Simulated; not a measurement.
## Stack of 1T-BiSeBr under Bi2Te2S quintuple layer, shifted by a third of the diagonal in a perpendicular field

Wanted: the out-of-plane response of the stack of 1T-BiSeBr under Bi2Te2S quintuple layer, shifted by a third of the diagonal. A positive field points along +c.

Calculated with an electronic-structure code; plane-wave DFT, PBE-D3(BJ), built-in PAW, in the first sound run; inputs show where later runs differ.

## Step 1: Starting point

The cell holds 8 atoms: 1 Br, 3 Bi, 1 Se, 2 Te and 1 S. Cell: a = 4.235 Å, b = 4.235 Å, c = 57.805 Å, α = 90.0°, β = 90.0°, γ = 120.0°. Regions: layer 1: 1T-BiSeBr, 3 atoms (1 Br, 1 Bi and 1 Se); layer 2: Bi2Te2S quintuple layer, 5 atoms (2 Te, 2 Bi and 1 S). Vacuum lies along c.

Coordinates:

```cif
data_structure
_symmetry_space_group_name_H-M 'P 1'
_symmetry_Int_Tables_number 1
_cell_length_a 4.2350
_cell_length_b 4.2350
_cell_length_c 57.8051
_cell_angle_alpha 90.000
_cell_angle_beta 90.000
_cell_angle_gamma 120.000
_cell_volume 897.85
loop_
_atom_site_label
_atom_site_type_symbol
_atom_site_fract_x
_atom_site_fract_y
_atom_site_fract_z
_atom_site_occupancy
Br1 Br 0.66667 0.33333 0.38405 1
Bi2 Bi 0.00000 0.00000 0.41115 1
Se3 Se 0.33333 0.66667 0.43604 1
Te4 Te 0.66667 0.33333 0.49139 1
Bi5 Bi 0.00000 0.00000 0.51994 1
S6 S 0.33333 0.66667 0.55367 1
Bi7 Bi 0.66667 0.33333 0.58741 1
Te8 Te 0.00000 0.00000 0.61595 1
```

## Step 2: Relaxing the slab

The starting cell is a guess, so the in-plane lattice and the atoms are relaxed first, with the slab cut off from its images along the normal.

input.yaml

```yaml
crystal:
  lattice:
    - [4.235, 0.0, 0.0]
    - [-2.1175, 3.667617585, 0.0]
    - [0.0, 0.0, 57.8051279204]
  atoms:
    - { symbol: Br, position: [0.6666666667, 0.3333333333, 0.3840489728] }
    - { symbol: Bi, position: [0.0, 0.0, 0.4111454786] }
    - { symbol: Se, position: [0.3333333333, 0.6666666667, 0.4360361931] }
    - { symbol: Te, position: [0.6666666667, 0.3333333333, 0.4913946036] }
    - { symbol: Bi, position: [0.0, 0.0, 0.519938784] }
    - { symbol: S, position: [0.3333333333, 0.6666666667, 0.5536728154] }
    - { symbol: Bi, position: [0.6666666667, 0.3333333333, 0.5874068468] }
    - { symbol: Te, position: [0.0, 0.0, 0.6159510272] }
  periodic: [true, true, false]
kpoints:
  mp_grid: { grid: [12, 12, 1] }
hamiltonian:
  xc: pbe
  dispersion: d3bj
scf:
  occupations: { method: fermi_dirac, width: 0.05 }
  convergence: { dr2_threshold: 1.0e-09 }
relax:
  f_tol: 0.004
  max_steps: 90
  cell: {}
output:
  write_potential: true
  write_density: true
  volumetric_format: npy
```

On the command line:

```sh
$ dft run input.yaml --threads 8 --pin off --max-ram 12288MiB --backend cpu --events-out ev --progress --plain --runs-dir out
```

Numbers of over 12 decimals in the logs are rounded to 6 here.

The program printed:

```text
Warning: relax.cell: scf.convergence.dr2_threshold = 1e-9 eV is looser than the 1.46038696808e-10 eV advised for a relaxation that steers and ends on the stress (1e-10 eV for each atom of the cell: 8, times the square of relax.cell.stress_2d_tol = 0.05 N/m over 23.4 Å (the atoms' height at the walk's start and 5 Å past either face), 2.136e-2 GPa, over a crystal's default 0.05). What an SCF threshold leaves in a stress goes as its square root, and in the free energy as the threshold itself, and one threshold admits the most on a small cell: [figures from the program's tests cut] Set scf.convergence.dr2_threshold to 1.46038696808e-10 eV or tighter. [rest of the remark cut]
Engine: dft, x86_64-unknown-linux-gnu
Pseudopotentials: kind: paw
Pseudopotential: Br, paw, valence charge 7, recommended cutoff 420 eV (normal), Br.paw
Pseudopotential: Bi, paw, valence charge 15, recommended cutoff 420 eV (normal), Bi.paw
Pseudopotential: Se, paw, valence charge 16, recommended cutoff 420 eV (normal), Se.paw
Pseudopotential: Te, paw, valence charge 16, recommended cutoff 420 eV (normal), Te.paw
Pseudopotential: S, paw, valence charge 6, recommended cutoff 420 eV (normal), S.paw
Functional definition: PBE
  parameter kappa = 0.804
  parameter beta = 0.066725
  exchange = pbe_x(kappa = kappa, mu = beta*pi^2/3)
  correlation = pbe_c(beta = beta)
Crystal: 8 atoms, lattice volume = 897.850 Å³
Basis set: ecut = 420 eV, 17479 PW (Γ), exchange–correlation on 60×60×800 points (8 copies of the dense FFT grid, shifted against one another)
Bands: 64, of which v1, the nominal top of the filled ones, is band 53 counted from 1 (52 counted from 0)
Symmetry: 6 space group operations
Space group: P3m1 (ITA 156), of the structure as read, at distance tolerance 9.6e-5 Å
k-points: 19 of 144 (time reversal used)
Non-local potential: Br, projectors of the file, l = 0: 2, l = 1: 2, l = 2: 2
Non-local potential: Bi, projectors of the file, l = 0: 2, l = 1: 2, l = 2: 2, l = 3: 2
Non-local potential: Se, projectors of the file, l = 0: 2, l = 1: 2, l = 2: 3, l = 3: 1
Non-local potential: Te, projectors of the file, l = 0: 2, l = 1: 2, l = 2: 2, l = 3: 2
Non-local potential: S, projectors of the file, l = 0: 2, l = 1: 2, l = 2: 2
PAW form: soft (Blöchl's): semilocal exchange-correlation on the pseudo side does not see the compensation charge
PAW one-centre angular grid: Br, 110 points (default); XC on 64 Gauss nodes
PAW one-centre angular grid: Bi, 590 points (default); XC on 64 Gauss nodes
PAW one-centre angular grid: Se, 590 points (default); XC on 64 Gauss nodes
PAW one-centre angular grid: Te, 590 points (default); XC on 64 Gauss nodes
PAW one-centre angular grid: S, 110 points (default); XC on 64 Gauss nodes
Initial density: superposition of atomic densities (neutral atoms: chi_scale 0, normalization atom), corrected by the library's trained network
Initial wavefunctions: pseudopotential atomic-orbital guess
Functional: x = pbe(κ = 0.804, μ = 0.219515), c = pbe(β = 0.066725)
SCF iter   1: F=—  HF=-60309.162667 eV  |F-HF|=—  |Δ(HF+E_count)|=         —  Δρ=8.70e-4  dr2=4.40e-2  ethr=1.77e-3  ⟨swp⟩=17.7  Hψ=7789  notcnv=0  defer=9
preconditioner: auto → LDOS  [insulator: Δε(μ)=0.284 eV  Ē_g=8.397 eV  σ=0.050 eV  W_gap=0.78  n_scr=124 (ndim 8)  ℏωp=8.2 eV  f_vac=0.706  D(μ)=0.10/eV (n_scr^D=2)  ε∞_Penn≈2.0  β→1.0]
SCF iter   2: F=—  HF=-60309.196755 eV  |F-HF|=—  |Δ(HF+E_count)|=   3.41e-2  Δρ=1.95e-3  dr2=3.11e-1  ethr=4.15e-5  ⟨swp⟩=3.9  Hψ=3242  notcnv=0  defer=38
SCF iter   3: F=—  HF=-60309.168152 eV  |F-HF|=—  |Δ(HF+E_count)|=   2.86e-2  Δρ=8.30e-4  dr2=6.50e-2  ethr=4.15e-5  ⟨swp⟩=3.3  Hψ=2559  notcnv=0  defer=38
SCF iter   4: F=—  HF=-60309.161295 eV  |F-HF|=—  |Δ(HF+E_count)|=   6.86e-3  Δρ=1.76e-4  dr2=2.26e-3  ethr=4.15e-5  ⟨swp⟩=2.4  Hψ=1856  notcnv=0  defer=41
SCF iter   5: F=—  HF=-60309.161035 eV  |F-HF|=—  |Δ(HF+E_count)|=   2.60e-4  Δρ=5.87e-5  dr2=5.11e-5  ethr=2.13e-6  ⟨swp⟩=2.9  Hψ=1832  notcnv=0  defer=41
SCF iter   6: F=—  HF=-60309.160992 eV  |F-HF|=—  |Δ(HF+E_count)|=   4.36e-5  Δρ=1.93e-5  dr2=6.23e-6  ethr=4.82e-8  ⟨swp⟩=3.0  Hψ=2413  notcnv=0  defer=41
SCF iter   7: F=—  HF=-60309.160504 eV  |F-HF|=—  |Δ(HF+E_count)|=   4.88e-4  Δρ=8.37e-6  dr2=1.59e-6  ethr=5.88e-9  ⟨swp⟩=3.0  Hψ=2224  notcnv=0  defer=41
SCF iter   8: F=—  HF=-60309.160504 eV  |F-HF|=—  |Δ(HF+E_count)|=   2.90e-7  Δρ=3.01e-6  dr2=1.15e-7  ethr=1.50e-9  ⟨swp⟩=3.7  Hψ=2247  notcnv=0  defer=41
SCF iter   9: F=—  HF=-60309.160505 eV  |F-HF|=—  |Δ(HF+E_count)|=   1.66e-7  Δρ=8.93e-7  dr2=1.88e-8  ethr=1.08e-10  ⟨swp⟩=2.7  Hψ=2187  notcnv=0  defer=41
SCF iter  10: F=—  HF=-60309.160505 eV  |F-HF|=—  |Δ(HF+E_count)|=   2.33e-8  Δρ=2.66e-7  dr2=1.43e-9  ethr=1.77e-11  ⟨swp⟩=2.6  Hψ=1797  notcnv=0  defer=41
SCF iter  11: F=-60309.160505 eV  HF=-60309.160505 eV  |F-HF|=7.28e-12  |Δ(HF+E_count)|=   5.05e-9  Δρ=9.80e-8  dr2=2.64e-10  ethr=1.00e-12  ⟨swp⟩=11.4  Hψ=8774  notcnv=0
SCF 1 converged in 11 iterations: F = -60309.160505 eV  dr2 = 2.64e-10
  greatest PAW one-centre occupation: 1.000 electrons in one spin orbital (limit 2), on the Se atom at site 2 (counted from 0), in its partial waves of l = 2
relax step   1: F+E_penalty+E_count = -60309.16050466 eV  Δ(F+E_penalty+E_count) = +0.000e0 eV  max|allowed force component| = 1.783e0 eV/Å  Δτ_max = 0.0000 Å  P = +2.600 N/m  Ω = 897.850 Å³  fix = [c, alpha, beta]  reactions: c +0.000 N/m  (11 SCF iters, accepted)
Crystal: 8 atoms, lattice volume = 898.072 Å³
Initial density: handed on by an earlier stage of this run
Initial wavefunctions: those handed on with the density
iter 1 solved again at ethr=1.40e-3 eV; its pass at ethr=3.10e-3 eV (dr2=1.49e0 eV) is discarded
SCF iter   1: F=—  HF=-60309.802332 eV  |F-HF|=—  |Δ(HF+E_count)|=         —  Δρ=3.91e-3  dr2=1.50e0  ethr=1.40e-3  ⟨swp⟩=2.1  Hψ=6805  notcnv=0
preconditioner: auto → Resta (q_TF=auto, 1.911 Å⁻¹)  ε∞=2.0  [insulator: Δε(μ)=0.466 eV  Ē_g=8.591 eV  σ=0.050 eV  W_gap=0.97  n_scr=124 (ndim 8)  ℏωp=8.4 eV  f_vac=0.702  D(μ)=0.02/eV (n_scr^D=0)  ε∞_Penn≈2.0  vacuum switching on, ρ_ref=5.4e-3 e/Å³]
SCF iter   2: F=—  HF=-60310.161330 eV  |F-HF|=—  |Δ(HF+E_count)|=   3.59e-1  Δρ=7.89e-3  dr2=6.75e0  ethr=1.40e-3  ⟨swp⟩=5.0  Hψ=3726  notcnv=0  defer=33  recentre
SCF iter   3: F=—  HF=-60309.659462 eV  |F-HF|=—  |Δ(HF+E_count)|=   5.02e-1  Δρ=1.98e-3  dr2=2.59e-1  ethr=1.40e-3  ⟨swp⟩=4.6  Hψ=2294  notcnv=0  defer=29
SCF iter   4: F=—  HF=-60309.652962 eV  |F-HF|=—  |Δ(HF+E_count)|=   6.50e-3  Δρ=1.59e-3  dr2=5.85e-1  ethr=2.44e-4  ⟨swp⟩=4.0  Hψ=2235  notcnv=0  defer=33  recentre
[...]
SCF 3 converged in 14 iterations: F = -60309.741587 eV  dr2 = 7.84e-10
relax step   3: F+E_penalty+E_count = -60309.74158738 eV  Δ(F+E_penalty+E_count) = -1.179e-1 eV  max|allowed force component| = 1.694e-1 eV/Å  Δτ_max = 0.1910 Å  P = -0.913 N/m  Ω = 891.864 Å³  energy of the carried Pulay correction = +2.531e-4 eV  fix = [c, alpha, beta]  reactions: c -0.000 N/m  (14 SCF iters, accepted)
[...]
relax step   4: F+E_penalty+E_count = -60309.75495271 eV  Δ(F+E_penalty+E_count) = -1.337e-2 eV  max|allowed force component| = 4.864e-2 eV/Å  Δτ_max = 0.1041 Å  P = +0.048 N/m  Ω = 883.837 Å³  energy of the carried Pulay correction = +5.952e-4 eV  fix = [c, alpha, beta]  reactions: c +0.000 N/m  (14 SCF iters, accepted)
[...]
relax step   5: F+E_penalty+E_count = -60309.75542172 eV  Δ(F+E_penalty+E_count) = -4.690e-4 eV  max|allowed force component| = 7.986e-3 eV/Å  Δτ_max = 0.0191 Å  P = +0.045 N/m  Ω = 883.745 Å³  energy of the carried Pulay correction = +5.991e-4 eV  fix = [c, alpha, beta]  reactions: c +0.000 N/m  (11 SCF iters, accepted)
[...]
relax step   6: F+E_penalty+E_count = -60309.75541990 eV  Δ(F+E_penalty+E_count) = +1.816e-6 eV  max|allowed force component| = 2.349e-3 eV/Å  Δτ_max = 0.0032 Å  P = +0.009 N/m  Ω = 884.358 Å³  energy of the carried Pulay correction = +5.729e-4 eV  fix = [c, alpha, beta]  reactions: c +0.000 N/m  (9 SCF iters, accepted)
Initial wavefunctions: pseudopotential atomic-orbital guess (no wavefunctions were taken with the density)
iter 1 solved again at ethr=2.34e-6 eV; its pass at ethr=3.10e-3 eV (dr2=2.48e-3 eV) is discarded
SCF iter   1: F=—  HF=-60309.755407 eV  |F-HF|=—  |Δ(HF+E_count)|=         —  Δρ=9.04e-6  dr2=1.57e-7  ethr=2.34e-6  ⟨swp⟩=5.6  Hψ=12428  notcnv=0
eigensolver tolerance schedule: the retry pair's looser diagonalisation over-reported the residual by 15758.69 of it (diagonalisation noise at an unbounded share of the residual, at the tolerance the schedule requests for it); recorded, not acted on — ethr = c·dr2/N_el stays at c = 1.0e-1
preconditioner: auto → Resta (q_TF=auto, 1.916 Å⁻¹)  ε∞=1.9  [insulator: Δε(μ)=0.694 eV  Ē_g=8.742 eV  σ=0.050 eV  W_gap=1.00  n_scr=124 (ndim 8)  ℏωp=8.5 eV  f_vac=0.709  D(μ)=0.00/eV (n_scr^D=0)  ε∞_Penn≈1.9  vacuum switching on, ρ_ref=5.5e-3 e/Å³]
SCF iter   2: F=—  HF=-60309.754847 eV  |F-HF|=—  |Δ(HF+E_count)|=   5.60e-4  Δρ=4.44e-6  dr2=7.66e-8  ethr=1.48e-10  ⟨swp⟩=6.2  Hψ=4581  notcnv=0
SCF iter   3: F=—  HF=-60309.754847 eV  |F-HF|=—  |Δ(HF+E_count)|=   3.17e-8  Δρ=2.04e-6  dr2=1.42e-7  ethr=7.23e-11  ⟨swp⟩=3.6  Hψ=2546  notcnv=0
SCF iter   4: F=—  HF=-60309.754847 eV  |F-HF|=—  |Δ(HF+E_count)|=   2.55e-8  Δρ=1.55e-6  dr2=4.84e-7  ethr=7.23e-11  ⟨swp⟩=2.3  Hψ=1446  notcnv=0  recentre
SCF iter   5: F=—  HF=-60309.754847 eV  |F-HF|=—  |Δ(HF+E_count)|=   2.35e-8  Δρ=9.07e-7  dr2=4.88e-8  ethr=7.23e-11  ⟨swp⟩=2.8  Hψ=1663  notcnv=0
SCF iter   6: F=—  HF=-60309.754847 eV  |F-HF|=—  |Δ(HF+E_count)|=   1.59e-9  Δρ=4.73e-7  dr2=1.20e-9  ethr=4.61e-11  ⟨swp⟩=1.9  Hψ=1587  notcnv=0
SCF iter   7: F=-60309.754847 eV  HF=-60309.754847 eV  |F-HF|=3.49e-10  |Δ(HF+E_count)|=  4.37e-10  Δρ=1.74e-7  dr2=1.76e-10  ethr=1.00e-12  ⟨swp⟩=17.4  Hψ=9674  notcnv=0
SCF 7 converged in 7 iterations: F = -60309.754847 eV  dr2 = 1.76e-10
relax step   7: F+E_penalty+E_count = -60309.75484684 eV  Δ(F+E_penalty+E_count) = +5.731e-4 eV  max|allowed force component| = 2.337e-3 eV/Å  Δτ_max = 0.0000 Å  P = +0.009 N/m  Ω = 884.358 Å³  fix = [c, alpha, beta]  reactions: c +0.000 N/m  stress off target by 8.95e-3 N/m on what of the cell is left free  SCF on the basis re-selected at this cell (its energy is not comparable with the rows above)  (7 SCF iters)
basis re-selected at this cell: Δ(F+E_penalty+E_count) = +5.731e-4 eV, ΔP = +0.000 N/m vs the last step (what re-selecting the basis moved, of the pressure what is left beyond the Pulay correction that the steps carried, after the strain that the cell walked since its last selection, with what the two solves' SCF thresholds leave and, on support functions, any second-order correction that the steps lacked; it is no m [...]
WARN: The output density's exchange-correlation potential varies sharply where the density is thin. Do not read a vacuum level from v_tot or v_xc, or from such a field of the output density. On a cell that repeats whose density bears no net charge and no dipole along the vacuum's axis use v_es (v_loc + v_h of the components); under efield.dipole_correction with no amplitude use v_es + v_field, which holds any externa [...]
SCF converged after 7 iterations
Free energy (F): -60309.754847 eV
Harris-Foulkes:  -60309.754847 eV  (|F-HF|=3.49e-10)
Internal energy: -60309.754819 eV  (E = F + TS)
E sigma→0 (E₀):  -60309.754833 eV
Entropy (-TS):   -0.000028 eV (-0.004 meV/atom)
Fermi energy:    -5.108213 eV
--- Per-component energies (eV) ---
  E_band       = -2714.231214
  E_kinetic    = 1621.488352
  E_local      = -641370.365120  (includes V_loc(G=0)·N_el)
  E_nonlocal   = 568.124939
  E_hartree    = 319406.117208
  E_xc         = -1169.527421
  E_vxc        = -931.045662  (∫ρ·V_xc dr)
  E_paw        = -46070.781668  (= ΣΔE_a)
  E_vpaw       = -1414.662554  (= ΣTr[D̂ρ^β])
  E_aug_tail   = -0.002266  (compensation charges beyond the density's cutoff)
  E_ewald      = 306707.980184
  E_disp       = -2.789028  (pairwise vdW)
  E_smearing   = -0.000028  (= −TS)
  E_closure    = -0.000000  (closes the sum)
  Σ components = -60309.754847   (vs F -60309.754847, Δ=0.00e0)
--- Forces (eV/Å), atoms counted from 1 ---
  atom   1  Br    -0.00000000     0.00000000    -0.00069926
  atom   2  Bi     0.00000000     0.00000000     0.00021270
  atom   3  Se     0.00000000    -0.00000000     0.00098694
  atom   4  Te    -0.00000000     0.00000000     0.00118062
  atom   5  Bi     0.00000000     0.00000000    -0.00233707
  atom   6  S      0.00000000     0.00000000     0.00011032
  atom   7  Bi     0.00000000    -0.00000000     0.00100573
  atom   8  Te     0.00000000    -0.00000000    -0.00045973
  max |Σ_I F_I| component: 2.65e-7 eV/Å
--- 2D stress c σ (N/m, compression-positive) ---
        0.008947      -0.000000      -0.000000
        0.000000       0.008947       0.000000
       -0.000000       0.000000       0.000000
  P = ½ c Tr σ = 0.0089 N/m
--- Band table (eV; the first three rows and the last of 19) ---
  k-point 0: bands = [... 49 lower, -6.1179, -5.8456, -5.8456, -5.4997, -4.8055, -4.3523, -3.7928, -3.7928, ... 7 higher]
  k-point 1: bands = [... 49 lower, -6.2015, -5.8981, -5.7858, -5.5229, -4.5177, -4.0972, -3.6953, -3.6744, ... 7 higher]
  k-point 2: bands = [... 49 lower, -6.3854, -5.9944, -5.9842, -5.7229, -4.1597, -3.8356, -3.4147, -3.3687, ... 7 higher]
  k-point 18: bands = [... 49 lower, -6.8454, -6.8424, -6.1218, -6.0401, -3.6916, -3.0322, -2.5897, -2.5733, ... 7 higher]
  the weakly bound empty levels are not read free of the cell's end (no_gap_told)
--- Relaxed structure (6 steps of the walk, 6 accepted, 1 SCFs on fresh bases) ---
  F+E_penalty+E_count = -60309.75484684 eV   max|allowed force component| = 2.337e-3 eV/Å   (the final SCF, on the basis selected at the relaxed cell)
  cell:  # Å, volume = 884.3577 Å³
    - [4.203059, 0, 0]
    - [-2.101530, 3.639956, 0]
    - [0, 0, 57.8051279204]
  atoms:
    - { symbol: Br, position: [0.666667, 0.333333, 0.383625] }
    - { symbol: Bi, position: [1.8818572519977016e-17, -8.957590986447332e-17, 0.416191] }
    - { symbol: Se, position: [0.333333, 0.666667, 0.442819] }
    - { symbol: Te, position: [0.666667, 0.333333, 0.489953] }
    - { symbol: Bi, position: [1.772533954900622e-17, -9.176237580641491e-17, 0.521235] }
    - { symbol: S, position: [0.333333, 0.666667, 0.551402] }
    - { symbol: Bi, position: [0.666667, 0.333333, 0.581533] }
    - { symbol: Te, position: [1.6438636049378516e-17, -9.433578280567032e-17, 0.612836] }
```

Run time: 1.8 min. Hardware: 8 threads of AMD EPYC 7B13 (Zen 3), shared host; peak memory 3.1 GiB.

The steps of the relaxation:

```
step  energy less that of the first step (eV)  largest force component (eV/Å)  volume (Å³)
   1                                   0.0000                          1.7832       897.85
   2                                  -0.4632                          0.7817       898.07
   3                                  -0.5811                          0.1694       891.86
   4                                  -0.5944                          0.0486       883.84
   5                                  -0.5949                          0.0080       883.75
   6                                  -0.5949                          0.0023       884.36
  7*                                  -0.5943                          0.0023       884.36
```

Relaxation steps marked * repeat the geometry before them on a plane-wave basis chosen anew for their cell, so energy and pressure can jump there.

Forces are held to the 6 operations that the run works with; a distortion that breaks them can't arise in this run.

```
cell as run  before  after  change
      a (Å)   4.235  4.203  -0.8 %
      b (Å)   4.235  4.203  -0.8 %
```

The atoms that moved most (Å, along periodic axes as changes of fractional coordinates times the final cell, across vacuum about the mean position):

```
atom     dx     dy      dz  length
 Se3  0.000  0.000   0.392   0.392
 Bi7  0.000  0.000  -0.340   0.340
 Bi2  0.000  0.000   0.292   0.292
 Te8  0.000  0.000  -0.180   0.180
  S6  0.000  0.000  -0.131   0.131
 Te4  0.000  0.000  -0.083   0.083
 Bi5  0.000  0.000   0.075   0.075
 Br1  0.000  0.000  -0.024   0.024
```

The lattice constant a goes from 4.235 to 4.203 Å.

(Continued in part 2 of 4.)

[Logs are printed without paths, hosts, clocks, repeated set-up lines and the standing remarks that a program may print on its own settings, such as how far it seeks lower states.]

[Hosts, paths, dates, database ids (printed as entryN), source tags and the programs' standing remarks are cut or masked in the printed files.]

[Maps of the electrostatic potential energy from the program leave out the sawtooth potential of an applied field or a dipole correction, so their vacuum need not be flat; planar profiles and work functions include it.]
